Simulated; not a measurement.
# Simulated STM of honeycomb GaN on Ir(111), part 2 of 3

Aim: Tersoff-Hamann images and vacuum spectra of honeycomb GaN on Ir(111).

Plane-wave DFT, PBE-D3(BJ), built-in PAW (the session's first sound run).

So far, work function, upper face (eV): step 2 (relaxing the slab) 5.20.

### 3. Band densities for the images

This step: plane-wave DFT, PBE-D3(BJ), built-in PAW; Tersoff-Hamann images.

In the Tersoff-Hamann model the current follows the density of the states between the Fermi level and the bias, at the tip's place. That density is a faint tail, so the mesh is dense, empty bands are added and converged tightly, and narrow windows give the spectrum.

Input file input.yaml:

```yaml
crystal:
  lattice:
    - [5.5598830923, 0.0, 0.0]
    - [-2.7799415461, 4.815, 0.0]
    - [0.0, 0.0, 26.6510751011]
  atoms:
    - { symbol: Ir, position: [0.0, 0.0, 0.318936477] }
    - { symbol: Ir, position: [0.0, 0.5, 0.318936477] }
    - { symbol: Ir, position: [0.5, 0.0, 0.318936477] }
    - { symbol: Ir, position: [0.5, 0.5, 0.318936477] }
    - { symbol: Ir, position: [0.3333333333, 0.1666666667, 0.4021235539] }
    - { symbol: Ir, position: [0.3333333333, 0.6666666667, 0.4021235539] }
    - { symbol: Ir, position: [0.8333333333, 0.1666666667, 0.4021235539] }
    - { symbol: Ir, position: [0.8333333333, 0.6666666667, 0.4021235539] }
    - { symbol: Ir, position: [0.1697609137, 0.3331953301, 0.4834789701] }
    - { symbol: Ir, position: [0.1666666667, 0.8333333333, 0.4828086109] }
    - { symbol: Ir, position: [0.6668046699, 0.3365655836, 0.4834789701] }
    - { symbol: Ir, position: [0.6634344164, 0.8302390863, 0.4834789701] }
    - { symbol: Ir, position: [0.0022689049, 4.55501e-05, 0.5638050079] }
    - { symbol: Ir, position: [-4.55501e-05, 0.5022233548, 0.5638050079] }
    - { symbol: Ir, position: [0.4977766452, -0.0022689049, 0.5638050079] }
    - { symbol: Ir, position: [0.5, 0.5, 0.5681507543] }
    - { symbol: "N", position: [0.5, 0.5, 0.6501307779] }
    - { symbol: "N", position: [0.8333333333, 0.1666666667, 0.6768189868] }
    - { symbol: "N", position: [0.1666666667, 0.8333333333, 0.6787049737] }
    - { symbol: Ga, position: [0.4984330369, 0.8443988043, 0.6589912922] }
    - { symbol: Ga, position: [0.8459657674, 0.5015669631, 0.6589912922] }
    - { symbol: Ga, position: [0.1556011957, 0.1540342326, 0.6589912922] }
kpoints:
  mp_grid: { grid: [12, 12, 1] }
hamiltonian:
  xc: pbe
  dispersion: d3bj
scf:
  occupations: { method: fermi_dirac, width: 0.05 }
  convergence: { dr2_threshold: 1.0e-09 }
  n_extra_bands: 41
efield:
  axis: 3
  dipole_correction: true
  ramp_position: 0.97
  ramp_width: 0.06
output:
  band_densities:
    - { e_range: [-0.1, 0] }
    - { e_range: [-0.5, 0] }
    - { e_range: [-1.0, 0] }
    - { e_range: [0, 0.1] }
    - { e_range: [0, 0.5] }
    - { e_range: [0, 1.0] }
    - { e_range: [-2.0, -1.8] }
    - { e_range: [-1.8, -1.6] }
    - { e_range: [-1.6, -1.4] }
    - { e_range: [-1.4, -1.2] }
    - { e_range: [-1.2, -1.0] }
    - { e_range: [-1.0, -0.8] }
    - { e_range: [-0.8, -0.6] }
    - { e_range: [-0.6, -0.4] }
    - { e_range: [-0.4, -0.2] }
    - { e_range: [-0.2, 0.0] }
    - { e_range: [0.0, 0.2] }
    - { e_range: [0.2, 0.4] }
    - { e_range: [0.4, 0.6] }
    - { e_range: [0.6, 0.8] }
    - { e_range: [0.8, 1.0] }
    - { e_range: [1.0, 1.2] }
    - { e_range: [1.2, 1.4] }
    - { e_range: [1.4, 1.6] }
    - { e_range: [1.6, 1.8] }
    - { e_range: [1.8, 2.0] }
  band_residual_tolerance: 0.0001
  dos: { projected: true, e_range: [-5, 4] }
  write_potential: true
  write_density: true
  volumetric_format: npy
```

The run is started by

```bash
dft run input.yaml --threads 4 --pin off --max-ram 12288MiB --backend cpu --events-out ev --progress --plain --runs-dir out
```

Numbers of over 12 decimals in the logs are rounded to 6 here.

Output:

```text
[...]
Crystal: 22 atoms, lattice volume = 713.472 Å³
Basis set: ecut = 420 eV, 13997 PW (Γ)
Bands: 204, of which v1, the nominal top of the filled ones, is band 163 counted from 1 (162 counted from 0)
Symmetry: 3 space group operations
[...]
k-points: 26 of 144 (time reversal used)
[...]
SCF iter   1: F=—  HF=-203470.326116 eV  |F-HF|=—  |Δ(HF+E_count)|=         —  Δρ=1.41e-2  dr2=2.10e1  ethr=1.77e-3  p=0.094 e·Å  D=2.38e-2 V/Å  ΔV_dip=-0.63 eV  dr2_dipole=6.61e0  V_vac-E_F(+/−)=4.68/5.31 eV  ⟨swp⟩=7.2  Hψ=20735  notcnv=0  defer=461
[...]
SCF iter  12: F=-203469.964464 eV  HF=-203469.964464 eV  |F-HF|=3.67e-9  |Δ(HF+E_count)|=   4.53e-8  Δρ=2.20e-7  dr2=8.69e-10  ethr=1.00e-12  p=0.039 e·Å  D=9.98e-3 V/Å  ΔV_dip=-0.27 eV  dr2_dipole=5.43e-13  V_vac-E_F(+/−)=5.21/5.48 eV  ⟨swp⟩=22.1  Hψ=22577  notcnv=0
SCF 1 converged in 12 iterations: F = -203469.964464 eV  dr2 = 8.69e-10
[...]
SCF converged after 12 iterations
Free energy (F): -203469.964464 eV
[...]
Internal energy: -203469.764825 eV  (E = F + TS)
E sigma→0 (E₀):  -203469.864645 eV
Entropy (-TS):   -0.199640 eV (-9.075 meV/atom)
Fermi energy:    6.002096 eV
Dipole field:    D = 0.009981 V/Å  (p = 0.039354 e·Å, saw-weighted, corrected)
Work function:   Φ+ = 5.2098 eV   Φ− = 5.4758 eV
[...]
--- Band table (eV; the first three rows and the last of 26) ---
  k-point 0: bands = [... 159 lower, 6.5682, 6.5682, 6.6073, 6.6560, 6.6560, 6.6648, 6.7393, 6.7393, ... 37 higher]
  k-point 1: bands = [... 159 lower, 6.3480, 6.4905, 6.5112, 6.5336, 6.5369, 6.5915, 6.7517, 6.8082, ... 37 higher]
  k-point 2: bands = [... 159 lower, 6.1341, 6.3030, 6.3139, 6.3524, 6.4138, 6.4472, 6.4702, 6.6594, ... 37 higher]
  k-point 25: bands = [... 159 lower, 5.6317, 5.6597, 5.6714, 5.8392, 5.8736, 5.9623, 5.9809, 6.0877, ... 37 higher]
--- Band densities, each state counted as filled ---
  window                                       electrons  max residual (eV)  cut levels
  e_range: [-0.1, 0]                            2.291667             1.9e-6           0
  e_range: [-0.5, 0]                            9.055556             1.9e-6           0
  e_range: [-1, 0]                             21.486111             2.0e-6           0
  e_range: [0, 0.1]                             3.069444             1.0e-5           0
  e_range: [0, 0.5]                            11.083333             3.8e-5           0
  e_range: [0, 1]                              23.055556             4.9e-5           0
  e_range: [-2, -1.8]                           4.638889             1.6e-6           0
  e_range: [-1.8, -1.6]                         5.069444             1.6e-6           0
  e_range: [-1.6, -1.4]                         3.444444             1.8e-6           0
  e_range: [-1.4, -1.2]                         4.000000             1.8e-6           0
  e_range: [-1.2, -1]                           4.263889             2.0e-6           0
  e_range: [-1, -0.8]                           4.277778             1.5e-6           0
  e_range: [-0.8, -0.6]                         5.444444             1.7e-6           0
  e_range: [-0.6, -0.4]                         5.111111             2.0e-6           0
  e_range: [-0.4, -0.2]                         3.222222             1.9e-6           0
  e_range: [-0.2, 0]                            3.430556             1.9e-6           0
  e_range: [0, 0.2]                             5.819444             3.1e-5           0
  e_range: [0.2, 0.4]                           2.777778             3.8e-5           0
  e_range: [0.4, 0.6]                           4.402778             4.9e-5           0
  e_range: [0.6, 0.8]                           5.458333             4.3e-5           0
  e_range: [0.8, 1]                             4.597222             4.7e-5           0
  e_range: [1, 1.2]                             3.166667             3.4e-5           0
  e_range: [1.2, 1.4]                           1.513889             2.9e-5           0
  e_range: [1.4, 1.6]                           1.388889             2.6e-5           0
  e_range: [1.6, 1.8]                           1.375000             3.2e-5           0
  e_range: [1.8, 2]                             1.083333             3.0e-5           0
```

Run time: 2.1 min. Hardware: 4 threads of Intel Xeon Platinum 8488C (Sapphire Rapids), shared host; peak memory 5.5 GiB; 8.3 min of CPU time.

In the SCF lines HF is the Harris–Foulkes energy and dr2 the Hartree energy of the density residual, in eV; the loop may stop once dr2 is under the threshold and the program's other checks hold. Hψ counts applications of the Hamiltonian.

This step gave:

```
energy at zero smearing        : -203469.8646 eV
work function, upper face      : 5.210 eV
work function, lower face      : 5.476 eV
dipole along the normal        : 0.03935 e·Å
decay constant at -0.1 V       : 1.244 Å⁻¹
decay constant at -0.5 V       : 1.281 Å⁻¹
decay constant at -1 V         : 1.307 Å⁻¹
decay constant at +0.1 V       : 1.225 Å⁻¹
decay constant at +0.5 V       : 1.182 Å⁻¹
decay constant at +1 V         : 1.159 Å⁻¹
step between the vacuum levels : -0.2660 eV
```

Tip height over the top atom over a1 and a2. Constant current at the density 2.081e-06 e/Å^3, sample bias +0.1 V.

Values in Å, 12 rows by 16 columns, each cell a mean:
```
3.57 3.62 3.66 3.68 3.68 3.65 3.60 3.55 3.51 3.50 3.50 3.51 3.51 3.50 3.50 3.52
3.62 3.67 3.70 3.71 3.68 3.64 3.58 3.51 3.46 3.43 3.43 3.43 3.43 3.45 3.49 3.55
3.64 3.68 3.70 3.69 3.64 3.58 3.51 3.44 3.38 3.35 3.34 3.34 3.37 3.43 3.50 3.57
3.63 3.65 3.64 3.62 3.55 3.48 3.40 3.33 3.27 3.25 3.25 3.28 3.35 3.43 3.51 3.57
3.58 3.59 3.57 3.52 3.45 3.38 3.30 3.24 3.20 3.19 3.22 3.27 3.35 3.43 3.50 3.55
3.54 3.52 3.49 3.44 3.36 3.29 3.23 3.18 3.16 3.18 3.22 3.28 3.37 3.43 3.49 3.52
3.53 3.50 3.45 3.39 3.31 3.25 3.20 3.18 3.18 3.21 3.27 3.34 3.41 3.47 3.51 3.53
3.55 3.50 3.45 3.38 3.31 3.26 3.24 3.23 3.25 3.29 3.35 3.41 3.49 3.53 3.56 3.57
3.56 3.51 3.45 3.39 3.34 3.32 3.31 3.31 3.34 3.38 3.44 3.50 3.56 3.60 3.61 3.60
3.55 3.50 3.46 3.44 3.43 3.43 3.43 3.42 3.43 3.47 3.52 3.57 3.61 3.63 3.63 3.60
3.53 3.51 3.51 3.52 3.53 3.53 3.52 3.50 3.50 3.52 3.55 3.59 3.62 3.62 3.60 3.57
3.53 3.55 3.58 3.61 3.62 3.61 3.58 3.55 3.53 3.53 3.55 3.57 3.58 3.58 3.56 3.54
```
Columns: a1 from 0 to 0.95; rows upwards: a2 from 0 to 0.95.

Tip height over the top atom over a1 and a2. Constant current at the density 9.846e-06 e/Å^3, sample bias +0.5 V.

Values in Å, 12 rows by 16 columns, each cell a mean:
```
3.58 3.62 3.65 3.67 3.66 3.64 3.60 3.56 3.53 3.52 3.51 3.52 3.52 3.51 3.52 3.54
3.61 3.66 3.68 3.69 3.67 3.63 3.57 3.52 3.47 3.44 3.43 3.43 3.44 3.46 3.50 3.55
3.63 3.67 3.68 3.67 3.63 3.58 3.51 3.44 3.38 3.35 3.34 3.34 3.38 3.43 3.50 3.56
3.62 3.64 3.63 3.61 3.55 3.47 3.40 3.33 3.27 3.24 3.25 3.28 3.35 3.42 3.50 3.57
3.59 3.59 3.57 3.52 3.45 3.37 3.29 3.23 3.19 3.18 3.21 3.26 3.35 3.43 3.50 3.55
3.55 3.54 3.50 3.44 3.36 3.28 3.22 3.17 3.15 3.17 3.21 3.28 3.37 3.44 3.50 3.54
3.54 3.51 3.46 3.39 3.31 3.24 3.19 3.17 3.17 3.21 3.27 3.34 3.42 3.48 3.53 3.55
3.56 3.51 3.45 3.39 3.31 3.26 3.23 3.22 3.24 3.29 3.35 3.42 3.50 3.55 3.57 3.58
3.57 3.52 3.46 3.40 3.35 3.32 3.31 3.31 3.34 3.38 3.44 3.51 3.57 3.60 3.62 3.61
3.56 3.52 3.47 3.45 3.43 3.42 3.42 3.42 3.44 3.48 3.53 3.58 3.62 3.63 3.63 3.61
3.55 3.53 3.52 3.52 3.52 3.52 3.51 3.51 3.51 3.53 3.56 3.60 3.62 3.62 3.61 3.58
3.55 3.56 3.58 3.60 3.61 3.60 3.58 3.56 3.54 3.55 3.56 3.58 3.59 3.58 3.57 3.55
```
Columns: a1 from 0 to 0.95; rows upwards: a2 from 0 to 0.95.

Tip height over the top atom over a1 and a2. Constant current at the density 8.000e-06 e/Å^3, sample bias -0.5 V.

Ten even steps from '_' (2.99 Å) to '@' (3.72 Å):
```
##%%%%%%@@@@%%%%%%##########%%%%########
##%%@@@@@@@@@@%%####****##########****##
%%%%@@@@@@@@%%%%##********************##
%%@@@@@@@@@@%%##**++++++========++++**##
%%@@@@@@@@%%##**++====--------====++**##
%%%%@@%%%%##**++==--::::::::::--==++**##
%%%%%%%%##**++==--::........::--==++**##
##%%####**++==--::..______..::--==++**##
######**++==--::..________..::--==++**##
####****++==::..__________..::==++****##
####****==--::..________..::--++****####
%%####**==--::..______..::--==**####%%%%
%%####**==--::........::--==**####%%%%%%
%%%%##**==--::::::::::--==**##%%%%@@@@@@
%%%%##**++==--------====**##%%%%@@@@@@@@
%%####**++==========++**####%%@@@@@@@@@@
%%##****++++++++++++****##%%@@@@@@@@@@@@
%%##******************##%%%%@@@@@@@@@@%%
########################%%%%@@@@@@@@%%%%
######%%%%%%%%%%########%%%%%%%%%%%%%%##
```
Columns: a1 from 0 to 0.95; rows upwards: a2 from 0 to 0.95.

Tip height over the top atom over a1 and a2. Constant current at the density 1.476e-05 e/Å^3, sample bias -1 V.

Ten even steps from '_' (2.93 Å) to '@' (3.72 Å):
```
##%%%%@@@@@@@@%%%%######################
%%%%@@@@@@@@@@%%%%######################
%%@@@@@@@@@@@@%%####****************####
%%@@@@@@@@@@%%%%##**++++++++++++++**##%%
@@@@@@@@@@@@%%##**++====----====++**##%%
%%@@@@@@%%%%##**++==--::::::--==++**##%%
%%%%%%%%%%##**++==::::....::::--++**##%%
%%%%%%####**++--::....____..::==++**####
########**++==::..________..::==++**####
######**++==--::________..::--==++**####
######**++==::..________..::==++**######
%%####**++--::....____..::--++**####%%%%
%%####**++--::::....::::--++**####%%%%%%
%%####**++==--::::::--==++**####%%%%@@%%
%%####**++======--====++**####%%@@@@@@@@
%%####**++++++++++++++**####%%@@@@@@@@@@
%%####****************####%%%%@@@@@@@@%%
%%######################%%%%@@@@@@@@@@%%
########%%%%%%%%########%%%%%%@@@@%%%%%%
####%%%%%%@@%%%%%%######%%%%%%%%%%%%%%##
```
Columns: a1 from 0 to 0.95; rows upwards: a2 from 0 to 0.95.

Density over a1 and a2. Constant height 3.5 Å over the top atom, sample bias -0.1 V.

Ten even steps from '0' (1.07 × 1e-6 e/Å³) to '9' (5.27 × 1e-6 e/Å³):
```
33344443334455665544
33444443333444444433
34444443333333333333
34444433222222222223
34444332211111111223
34443321111000111123
33333211000000001123
33332210000000001223
33332110000000011233
44332110000000112334
54432100000000123445
55432100000001234556
65432100000012345677
76432110001123467888
76432110011234678998
75432111112345789998
65432211223456899998
54332222233457899987
54333333334567888876
43333333334556777655
```
Columns: a1 from 0 to 0.95; rows upwards: a2 from 0 to 0.95.

Local density of states 4 A over the top atom against energy, zero at the Fermi level; values in e/(Å³ eV):

```
energy (eV)  mean over the cell  over N (atom 17)  over Ga (atom 20)
      -1.90              1.4e-6            3.0e-7             1.2e-6
      -1.70              1.7e-6            5.1e-7             1.5e-6
      -1.50              1.4e-6            3.4e-7             1.2e-6
      -1.30              1.4e-6            3.7e-7             1.2e-6
      -1.10              1.1e-6            1.9e-7             9.1e-7
      -0.90              1.3e-6            4.0e-7             1.1e-6
      -0.70              4.8e-6            1.5e-6             4.3e-6
      -0.50              4.3e-6            1.3e-6             3.7e-6
      -0.30              3.8e-6            1.7e-6             3.4e-6
      -0.10              5.7e-6            2.3e-6             5.1e-6
      -0.05              7.4e-6            3.5e-6             6.7e-6
       0.05              6.1e-6            3.5e-6             5.6e-6
       0.10              6.2e-6            3.6e-6             5.7e-6
       0.30              7.1e-6            3.5e-6             6.6e-6
       0.50              3.6e-6            2.4e-6             3.4e-6
       0.70              4.6e-6            2.7e-6             4.3e-6
       0.90              4.9e-6            4.3e-6             4.7e-6
       1.10              4.4e-6            3.7e-6             4.2e-6
       1.30              3.3e-6            3.2e-6             3.2e-6
       1.50              1.3e-5            1.3e-5             1.2e-5
       1.70              1.1e-5            1.4e-5             1.1e-5
       1.90              6.2e-6            6.5e-6             6.2e-6
```

States from 0 to 1 eV. Planar mean of the window's density against height over the top atom:

```
height over the top atom (Å)  planar mean of the window's density (e/Å³)
                        1.50                                     0.00157
                        1.75                                      8.9e-4
                        2.00                                      5.1e-4
                        2.25                                      2.9e-4
                        2.50                                      1.7e-4
                        2.75                                      9.4e-5
                        3.00                                      5.3e-5
                        3.25                                      3.0e-5
                        3.50                                      1.7e-5
                        3.75                                      9.4e-6
                        4.00                                      5.3e-6
                        4.25                                      2.9e-6
                        4.50                                      1.6e-6
                        4.75                                      9.2e-7
                        5.00                                      5.2e-7
                        5.25                                      2.9e-7
                        5.50                                      1.6e-7
                        5.75                                      9.1e-8
                        6.00                                      5.1e-8
                        6.25                                      2.9e-8
                        6.50                                      1.6e-8
                        6.75                                      9.2e-9
                        7.00                                      5.2e-9
```

Projected DOS per atom over height of the atomic layer and energy from the Fermi level. Layers: Ir4 Ir4 Ir4 Ir4 Ga3N N2 from below.

Values in states/eV, 22 rows by 6 columns, each cell a mean:
```
0.21 0.25 0.21 0.25 0.36 0.15
0.19 0.24 0.23 0.23 0.24 0.14
0.22 0.21 0.20 0.25 0.18 0.11
0.20 0.20 0.21 0.22 0.16 0.11
0.32 0.26 0.26 0.35 0.15 0.11
0.31 0.25 0.28 0.34 0.12 0.11
0.55 0.31 0.34 0.52 0.08 0.10
1.23 1.62 1.55 1.11 0.09 0.17
1.28 1.49 1.53 1.05 0.08 0.26
1.59 1.20 1.08 1.14 0.10 0.45
1.26 0.85 0.85 1.23 0.10 0.66
1.68 1.11 0.94 1.69 0.13 0.59
1.58 0.98 0.94 1.41 0.14 0.41
1.34 0.87 0.88 1.02 0.27 0.80
1.45 1.05 1.04 1.34 0.40 1.02
1.81 0.82 0.80 1.32 0.53 1.36
2.11 1.00 1.05 1.42 0.26 0.64
1.90 1.57 1.54 1.79 0.34 0.83
1.37 1.79 1.99 1.74 0.45 0.81
1.11 1.15 1.24 1.36 0.57 0.64
0.73 1.01 0.83 0.68 0.32 0.33
0.97 1.25 1.22 1.12 0.45 0.53
```
Columns: height of the atomic layer (Å) from 8.5 to 18.1 (not evenly spaced); rows upwards: energy from the Fermi level (eV) from -4.97 to 3.92.

Band density in the ca plane at fractional y = 0.500, with atoms of Ir and N and Ga within 0.2 Å of it.

Ten steps, logarithmic in the rise over the least value, from '0' (0.000 Å⁻³) to '9' (0.069 Å⁻³), each cell a mean:
```
99984012210122115899876421100000000000000000
88863244422344314788865323420000000000000000
55542466543566532456543213421000000000000000
33322466544567642233332111111000000000000000
55542355433456542455542112221000000000000000
88873134321234334687874234321100000000000000
99974012100112234798973366532100000000000000
99973011100011134689862476542100000000000000
98974123211123234798984345432100000000000000
76753344432345433566663122221000000000000000
33432466544566642234432100110000000000000000
33322466544566642344432100000000000000000000
76752345433455422577654210000000000000000000
98973123321233214799875310000000000000000000
99973011110111115899876420000000000000000000
```
Columns run along c (16.0 Å, from fractional 0.31 to 0.91 of the cell), rows up along a (5.6 Å). Atoms in or near the plane, at fractional coordinates: Ir at (0.32, 0.00), Ir at (0.32, 0.50), Ir at (0.56, 0.00), Ir at (0.57, 0.50), N at (0.65, 0.50), Ga at (0.66, 0.85).

Band density in the ca plane at fractional y = 0.500, with atoms of Ir and N and Ga within 0.2 Å of it.

Values in Å⁻³, 8 rows by 16 columns, each cell a mean:
```
0.14 0.04 0.01 0.01 0.01 0.01 0.12 0.12 0.03 0.01 0.00 0.00 0.00 0.00 0.00 0.00
0.02 0.01 0.04 0.02 0.05 0.03 0.02 0.02 0.01 0.01 0.00 0.00 0.00 0.00 0.00 0.00
0.05 0.02 0.03 0.01 0.03 0.02 0.03 0.04 0.01 0.01 0.00 0.00 0.00 0.00 0.00 0.00
0.20 0.07 0.01 0.00 0.01 0.01 0.09 0.11 0.02 0.04 0.00 0.00 0.00 0.00 0.00 0.00
0.16 0.05 0.01 0.00 0.01 0.01 0.08 0.10 0.01 0.03 0.00 0.00 0.00 0.00 0.00 0.00
0.03 0.01 0.04 0.02 0.04 0.03 0.01 0.02 0.00 0.00 0.00 0.00 0.00 0.00 0.00 0.00
0.05 0.01 0.03 0.01 0.03 0.02 0.04 0.04 0.01 0.00 0.00 0.00 0.00 0.00 0.00 0.00
0.16 0.05 0.01 0.00 0.01 0.01 0.14 0.15 0.03 0.00 0.00 0.00 0.00 0.00 0.00 0.00
```
Columns run along c (16.0 Å, from fractional 0.31 to 0.91 of the cell), rows up along a (5.6 Å). Atoms in or near the plane, at fractional coordinates: Ir at (0.32, 0.00), Ir at (0.32, 0.50), Ir at (0.56, 0.00), Ir at (0.57, 0.50), N at (0.65, 0.50), Ga at (0.66, 0.85).

Band density in the ca plane at fractional y = 0.500, with atoms of Ir and N and Ga within 0.2 Å of it.

Ten steps, logarithmic in the rise over the least value, from '0' (0.00 Å⁻³) to '9' (0.47 Å⁻³), each cell a mean:
```
73123211233147999986422111110000000000000000
53345433455336888865424421100000000000000000
33566544567533566554324421100000000000000000
24676544677642344432222221100000000000000000
43566544566533555652123321000000000000000000
63345433454335788873245431000000000000000000
73123211232235899973477632000000000000000000
74122111222235799863577642000000000000000000
63234322343335898974356531000000000000000000
43456544565434677763133321000000000000000000
34676654577643344442111110000000000000000000
34676544577643455443100000000000000000000000
43455543566434677754210000000000000000000000
63234322344236899975320000000000000000000000
73122211222148999986421001100000000000000000
```
Columns run along c (16.0 Å, from fractional 0.35 to 0.95 of the cell), rows up along a (5.6 Å). Atoms in or near the plane, at fractional coordinates: Ir at (0.56, 0.00), Ir at (0.57, 0.50), N at (0.65, 0.50), Ga at (0.66, 0.85).

By hand: a state at energy E under a flat barrier decays with κ = 0.512 √(barrier in eV) Å⁻¹. For the window at +0.1 V the mean barrier is 5.21 − (+0.05) = 5.16 eV, so κ = 1.16 Å⁻¹ for states at the zone centre; the fit gives 1.23 Å⁻¹. It is larger, as for states with momentum along the surface, which decay faster.

Over the biases and setpoints the corrugation runs from 0.43 to 0.80 Å.

[end of part 2 of 3]

[Logs are printed without paths, hosts, clocks, repeated set-up lines and the standing remarks that a program may print on its own settings, such as how far it seeks lower states.]

[Hosts, paths, dates, database ids (printed as entryN), source tags and the programs' standing remarks are cut or masked in the printed files.]
